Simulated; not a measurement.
# How the conductance of TiC/SiC/TiN changes with thickness, part 3 of 5

How fast does the current through TiC/SiC/TiN fall with each added layer? The lower electrode is TiC rock salt(111), the upper one TiN rock salt(111); the barrier is SiC wurtzite(0001) (whole bilayers). In the first transport cell, after relaxation, the nearest pair of electrode and barrier is Ti–C at 2.12 Å, along the normal, at the lower face and Ti–C at 2.70 Å, along the normal, at the upper one. All share a net of side 3.09 Å, which strains the lower electrode by +0.9 %, the upper one by +2.8 % and the barrier by +0.0 %, against typed lattice constants near PBE's. The first steps treat the bulk electrodes alone.

PBE DFT, plane waves, PAW files (the session's first sound run).

So far. Step 3 (Relaxation): The largest force component on a free atom ends at 0.012 eV/Å. The work functions of the outer faces are 6.56 and 6.20 eV.

### 4. Transmission over a wide range of energy

This step: PBE DFT, plane waves, PAW files; ballistic transmission by layer matching between semi-infinite leads.

System of this step: TiC/SiC/TiN. The cell holds 38 atoms: 16 Ti, 11 C, 4 Si and 7 N. Cell: a = 3.090 Å, b = 3.090 Å, c = 60.178 Å, α = 90.0°, β = 90.0°, γ = 120.0°. Regions: left electrode, 15 atoms (8 Ti and 7 C); barrier, 8 atoms (4 C and 4 Si); right electrode, 15 atoms (8 Ti and 7 N). Vacuum lies along c.

The relaxed core is set between ideal electrode layers (this cell holds 8 atomic planes between the electrodes; where that differs from the relaxed slab, whole periods were copied in or cut out without a new relaxation), which the solver continues as semi-infinite leads. A wide energy window on a coarse mesh (12×12) shows where the Fermi level lies against the barrier's bands; the projected density of states shows how far the metals' states reach in.

File input.yaml:

```yaml
crystal:
  lattice:
    - [3.09, 0.0, 0.0]
    - [-1.545, 2.6760184977, 0.0]
    - [0.0, 0.0, 60.1780087345]
  atoms:
    - { symbol: Ti, position: [0.33333333, 0.66666667, 0.1163215624] }
    - { symbol: C, position: [0.66666667, 0.33333333, 0.1370054096] }
    - { symbol: Ti, position: [0.0, 0.0, 0.1576892568] }
    - { symbol: C, position: [0.33333333, 0.66666667, 0.1783731039] }
    - { symbol: Ti, position: [0.66666667, 0.33333333, 0.1990569511] }
    - { symbol: C, position: [0.0, 0.0, 0.2197407983] }
    - { symbol: Ti, position: [0.33333333, 0.66666667, 0.2404246455] }
    - { symbol: C, position: [0.66666667, 0.33333333, 0.2611084926] }
    - { symbol: Ti, position: [0.0, 0.0, 0.2817923398] }
    - { symbol: C, position: [0.33333333, 0.66666667, 0.302476187] }
    - { symbol: Ti, position: [0.66666667, 0.33333333, 0.3231600341] }
    - { symbol: C, position: [0.0, 0.0, 0.3438438813] }
    - { symbol: Ti, position: [0.33333333, 0.66666667, 0.3645277285] }
    - { symbol: C, position: [0.66666667, 0.33333333, 0.3852115756] }
    - { symbol: Ti, position: [0.0, 0.0, 0.4003334007] }
    - { symbol: C, position: [0.0, 0.0, 0.4356444168] }
    - { symbol: Si, position: [0.33333333, 0.66666667, 0.4451674504] }
    - { symbol: C, position: [0.33333333, 0.66666667, 0.4775815508] }
    - { symbol: Si, position: [0.0, 0.0, 0.4873941315] }
    - { symbol: C, position: [0.0, 0.0, 0.5196473121] }
    - { symbol: Si, position: [0.33333333, 0.66666667, 0.5295417018] }
    - { symbol: C, position: [0.33333333, 0.66666667, 0.5616852893] }
    - { symbol: Si, position: [0.0, 0.0, 0.5721089369] }
    - { symbol: Ti, position: [0.33333333, 0.66666667, 0.6066009905] }
    - { symbol: "N", position: [0.66666667, 0.33333333, 0.6237357178] }
    - { symbol: Ti, position: [0.0, 0.0, 0.6437313116] }
    - { symbol: "N", position: [0.33333333, 0.66666667, 0.6637269054] }
    - { symbol: Ti, position: [0.66666667, 0.33333333, 0.6837224993] }
    - { symbol: "N", position: [0.0, 0.0, 0.7037180931] }
    - { symbol: Ti, position: [0.33333333, 0.66666667, 0.7237136869] }
    - { symbol: "N", position: [0.66666667, 0.33333333, 0.7437092808] }
    - { symbol: Ti, position: [0.0, 0.0, 0.7637048746] }
    - { symbol: "N", position: [0.33333333, 0.66666667, 0.7837004684] }
    - { symbol: Ti, position: [0.66666667, 0.33333333, 0.8036960622] }
    - { symbol: "N", position: [0.0, 0.0, 0.8236916561] }
    - { symbol: Ti, position: [0.33333333, 0.66666667, 0.8436872499] }
    - { symbol: "N", position: [0.66666667, 0.33333333, 0.8636828437] }
    - { symbol: Ti, position: [0.0, 0.0, 0.8836784376] }
kpoints:
  mp_grid: { grid: [12, 12, 1] }
scf:
  occupations: { method: fermi_dirac, width: 0.1 }
  max_iter: 150
hamiltonian:
  xc: pbe
output:
  transmission:
    kmesh: [12, 12]
    e_range: [-2.5, 2.5]
    de: 0.1
    leads: [[6, 8], [30, 32]]
  dos: { projected: true, e_range: [-6, 5], de: 0.05 }
  write_potential: true
  write_density: true
  volumetric_format: npy
  elf: true
```

On the command line:

```console
> dft run input.yaml --threads 4 --pin off --max-ram 10240MiB --backend cpu --events-out ev --progress --plain --runs-dir out
```

Numbers of over 12 decimals in the logs are rounded to 6 here.

The log of the run:

```text
[...]
Crystal: 38 atoms, lattice volume = 497.606 Å³
Basis set: ecut = 420 eV, 9681 PW (Γ)
Bands: 182, of which v1, the nominal top of the filled ones, is band 144 counted from 1 (143 counted from 0)
Symmetry: 6 space group operations
[...]
k-points: 19 of 144 (time reversal used)
[...]
SCF iter   1: F=—  HF=-48021.145299 eV  |F-HF|=—  |Δ(HF+E_count)|=         —  Δρ=8.04e-3  dr2=2.46e1  ethr=1.77e-3  ⟨swp⟩=8.2  Hψ=16695  notcnv=0
[...]
SCF iter  11: F=-48021.017453 eV  HF=-48021.017453 eV  |F-HF|=2.62e-8  |Δ(HF+E_count)|=   1.39e-8  Δρ=1.15e-6  dr2=3.57e-8  ethr=3.48e-11  ⟨swp⟩=9.9  Hψ=9722  notcnv=0
SCF 1 converged in 11 iterations: F = -48021.017453 eV  dr2 = 3.57e-8
[...]
transmission: 98 of 950 steps passed
transmission: 190 of 950 steps passed
[...]
transmission: 950 of 950 steps passed
WARN: The output density's exchange-correlation potential varies sharply where the density is thin. Do not read a vacuum level from v_tot or v_xc, or from such a field of the output density. On a cell that repeats whose density bears no net charge and no dipole along the vacuum's axis use v_es (v_loc + v_h of the components); under efield.dipole_correction with no amplitude use v_es + v_field, which holds any externa [...]
SCF converged after 11 iterations
Free energy (F): -48021.017453 eV
[...]
Internal energy: -48020.491701 eV  (E = F + TS)
E sigma→0 (E₀):  -48020.754577 eV
Entropy (-TS):   -0.525753 eV (-13.836 meV/atom)
Fermi energy:    10.634781 eV
[...]
--- Band table (eV; the first three rows and the last of 19) ---
  k-point 0: bands = [... 140 lower, 10.4928, 10.5658, 10.5658, 10.6856, 10.7990, 10.9111, 10.9111, 10.9364, ... 34 higher]
  k-point 1: bands = [... 140 lower, 10.4414, 10.4695, 10.6275, 10.6512, 10.6811, 10.6956, 10.8047, 10.8860, ... 34 higher]
  k-point 2: bands = [... 140 lower, 10.2358, 10.3185, 10.4726, 10.5812, 10.6716, 10.7198, 10.9423, 10.9771, ... 34 higher]
  k-point 18: bands = [... 140 lower, 10.6164, 10.6308, 10.9497, 10.9665, 10.9945, 11.0694, 11.1961, 11.2116, ... 34 higher]
--- Transmission ---
  basis      : 73 plane waves across, 50 finite elements along
  points     : 19, standing for a mesh of 12 x 12
  energies   : 51 from -2.500000 to 2.500000 eV about the Fermi level, 0.100000 eV apart; the leads are filled to 0.000000 eV, and channels, transmission and decay are at 0.000000 eV
  crystal 0  : Ti1C1, at the sites [6, 8], period 2.4894 Å, over 17.43 Å; its Hamiltonian steps by up to 7.9 meV
    offset         : up to 0.0000 Å between an atom of the period and one for which it stands
    channels       : 2.708333e-1 a spin
    conductance    : none, the energies end too early or step too widely for 300 K: set another output.transmission.e_range or a lower de, or, where they end at an eighth of basis.ecutwfc, a higher one
    slowest decay  : 0.0205 /Å at (0.1667, 0.0000)
  crystal 1  : Ti1N1, at the sites [30, 32], period 2.4066 Å, over 16.85 Å; its Hamiltonian steps by up to 36.8 meV: too much for a lead, lay more layers or, if its atoms are ordered, name the step of that order
[...]
channels       : 1.416667e0 a spin
[...]
slowest decay  : 0.2831 /Å at (0.3333, 0.3333)
  junction   : crystal 0 to crystal 1, 16.87 to 43.46 Å
    transmission   : 8.620102e-5 a spin
[...]
```

The job ended after 3.4 min (4 threads of Arm Neoverse V1, shared host; peak memory 3.2 GiB; 13 min of CPU time).

In the SCF lines HF is the Harris–Foulkes energy and dr2 the Hartree energy of the density residual, in eV; the loop may stop once dr2 is under the threshold and the program's other checks hold. Hψ counts applications of the Hamiltonian.

This run has no spin polarisation although its electron count is odd.

Numbers from this step:

```yaml
free_energy: -48021.0175 eV
fermi_energy: 10.63 eV
level_to_which_the_leads_are_filled: 0 eV from the Fermi level
transmission_at_the_fermi_level_a_spin_zone_mean: 8.62e-5
channels_of_the_lower_lead: 0.2708
channels_of_the_upper_lead: 1.417
potential_step_in_the_lower_lead: 7.9 meV
potential_step_in_the_upper_lead: 36.8 meV
```

One spin. Table of transmission, zone mean by energy, zero at the Fermi level:

```tsv
energy (eV)	transmission, zone mean
-2.50	0.0163
-2.40	0.00291
-2.20	0.0219
-2.10	0.00222
-2.00	0.0121
-1.80	0.00801
-1.70	0.0198
-1.60	0.0197
-1.50	0.0243
-1.40	0.0117
-1.30	0.00315
-1.20	0.0157
-1.10	0.00487
-1.00	0.00207
-0.90	1.6e-4
-0.70	0.00135
-0.60	8.0e-4
-0.50	9.5e-5
-0.30	4.3e-5
-0.20	3.7e-5
-0.10	3.3e-5
0.00	8.6e-5
0.10	1.2e-4
0.20	2.7e-4
0.30	6.2e-4
0.50	0.00980
0.60	0.0212
0.70	0.00703
0.90	0.00574
1.00	0.00292
1.10	0.0121
1.30	0.00372
1.40	0.00572
1.60	0.00476
1.70	0.00382
1.80	0.00484
2.00	0.00998
2.10	0.0126
2.20	0.00997
2.40	0.0482
2.50	0.00104
```

One spin. Table of open channels, zone mean by energy, zero at the Fermi level:

```tsv
energy (eV)	lower lead	upper lead
-2.50	1.69	0.167
-2.30	2.15	0.167
-2.20	2.19	0.25
-2.00	1.98	0.278
-1.80	1.69	0.319
-1.60	1.48	0.396
-1.50	1.46	0.396
-1.30	1.33	0.562
-1.10	1.21	0.729
-0.90	0.875	0.729
-0.80	0.875	0.854
-0.60	0.75	0.951
-0.40	0.458	1.24
-0.30	0.417	1.24
-0.10	0.25	1.33
0.00	0.271	1.42
0.10	0.375	1.42
0.30	0.542	1.5
0.40	0.542	1.71
0.60	0.583	1.75
0.80	0.861	2.01
0.90	0.896	1.85
1.10	0.965	1.72
1.30	1.01	2.51
1.50	1.13	2.45
1.60	1.26	2.41
1.80	1.31	2.19
2.00	1.31	2.31
2.20	1.51	2.44
2.30	1.68	1.60
2.50	1.72	0.868
```

Transmission over k1 and k2. At 0.0000 eV from the Fermi level.

Values in units of 1e-3, 12 rows by 12 columns:
```
0.0 0.3 0.0 0.0 0.0 0.0 0.3 0.0 0.0 0.0 0.0 0.0
0.0 0.0 0.6 0.0 0.0 0.0 0.6 0.0 0.0 0.0 0.0 0.0
0.0 0.0 0.0 0.1 0.0 0.0 0.1 0.0 0.0 0.0 0.0 0.0
0.0 0.0 0.0 0.0 0.0 0.0 0.0 0.0 0.0 0.0 0.0 0.0
0.0 0.0 0.0 0.0 0.0 1.0 1.0 0.0 0.0 0.0 0.0 0.0
0.0 0.3 0.6 0.1 0.0 1.0 0.1 1.0 0.0 0.1 0.6 0.3
0.0 0.0 0.0 0.0 0.0 0.0 1.0 1.0 0.0 0.0 0.0 0.0
0.0 0.0 0.0 0.0 0.0 0.0 0.0 0.0 0.0 0.0 0.0 0.0
0.0 0.0 0.0 0.0 0.0 0.0 0.1 0.0 0.0 0.1 0.0 0.0
0.0 0.0 0.0 0.0 0.0 0.0 0.6 0.0 0.0 0.0 0.6 0.0
0.0 0.0 0.0 0.0 0.0 0.0 0.3 0.0 0.0 0.0 0.0 0.3
0.0 0.0 0.0 0.0 0.0 0.0 0.0 0.0 0.0 0.0 0.0 0.0
```
Columns: k1 (b1) from -0.5 to 0.417; rows upwards: k2 (b2) from -0.5 to 0.417.

Open channels of the lower lead over k1 and k2. At 0.0000 eV from the Fermi level.

Values, 12 rows by 12 columns:
```
0.00 1.00 0.00 0.00 0.00 0.00 1.00 0.00 0.00 0.00 0.00 0.00
0.00 0.00 1.00 0.00 0.00 0.00 1.00 0.00 0.00 0.00 0.00 0.00
0.00 0.00 0.00 1.00 0.00 0.00 1.00 0.00 0.00 0.00 0.00 0.00
0.00 0.00 0.00 0.00 0.00 0.00 0.00 0.00 0.00 0.00 0.00 0.00
0.00 0.00 0.00 0.00 0.00 3.00 3.00 0.00 0.00 0.00 0.00 0.00
0.00 1.00 1.00 1.00 0.00 3.00 3.00 3.00 0.00 1.00 1.00 1.00
0.00 0.00 0.00 0.00 0.00 0.00 3.00 3.00 0.00 0.00 0.00 0.00
0.00 0.00 0.00 0.00 0.00 0.00 0.00 0.00 0.00 0.00 0.00 0.00
0.00 0.00 0.00 0.00 0.00 0.00 1.00 0.00 0.00 1.00 0.00 0.00
0.00 0.00 0.00 0.00 0.00 0.00 1.00 0.00 0.00 0.00 1.00 0.00
0.00 0.00 0.00 0.00 0.00 0.00 1.00 0.00 0.00 0.00 0.00 1.00
0.00 0.00 0.00 0.00 0.00 0.00 0.00 0.00 0.00 0.00 0.00 0.00
```
Columns: k1 (b1) from -0.5 to 0.417; rows upwards: k2 (b2) from -0.5 to 0.417.

Open channels of the upper lead over k1 and k2. At 0.0000 eV from the Fermi level.

Ten even steps from '0' (0.00) to '9' (3.00):
```
333663333333
333363333303
663366336633
366666666633
333669966333
333369996333
333366996633
333666666666
633663366336
330333336333
333333336633
333633333633
```
Columns: k1 (b1) from -0.5 to 0.417; rows upwards: k2 (b2) from -0.5 to 0.417.

Projected DOS an atom over height of the atomic layer and energy from the Fermi level. Layers: Ti C Ti C Ti C Ti C Ti C Ti C Ti C Ti C Si C Si C Si C Si Ti N Ti N Ti N Ti N Ti N Ti N Ti N Ti; projections on atoms miss part of the total, and the computed bands can run out at the top of the range; a column is the mean of 3 neighbouring layers, the last of those left over.

Ten even steps from '0' (0.00 states/eV) to '9' (1.82 states/eV), each cell a mean:
```
4121200459598
3120200337466
2111600224243
4000200224233
5111300112127
5111100112125
0000000001114
1111000211122
1222130100000
2333251100000
3555221100000
6777332400000
5666421100000
4334732100100
3323432211211
3323322222322
2222222233434
2222222254546
1111221277877
0000221396854
0000111242324
0000011142323
```
Columns: height of the atomic layer (Å) from 8.24 to 52.6 (not evenly spaced); rows upwards: energy from the Fermi level (eV) from -6 to 1.55.

At the Fermi level the transmission is 8.6e-5, as a zone mean for one spin on this coarse mesh. At the Fermi level the layers of this cell's barrier hold from 0.0045 to 0.074 states an eV and atom. In the worse lead the potential repeats within 37 meV, which the program flags as too much for a lead, so G carries that doubt.

(Continued in part 4 of 5.)

[Logs are printed without paths, hosts, clocks, repeated set-up lines and the standing remarks that a program may print on its own settings, such as how far it seeks lower states.]

[Hosts, paths, dates, database ids (printed as entryN), source tags and the programs' standing remarks are cut or masked in the printed files.]
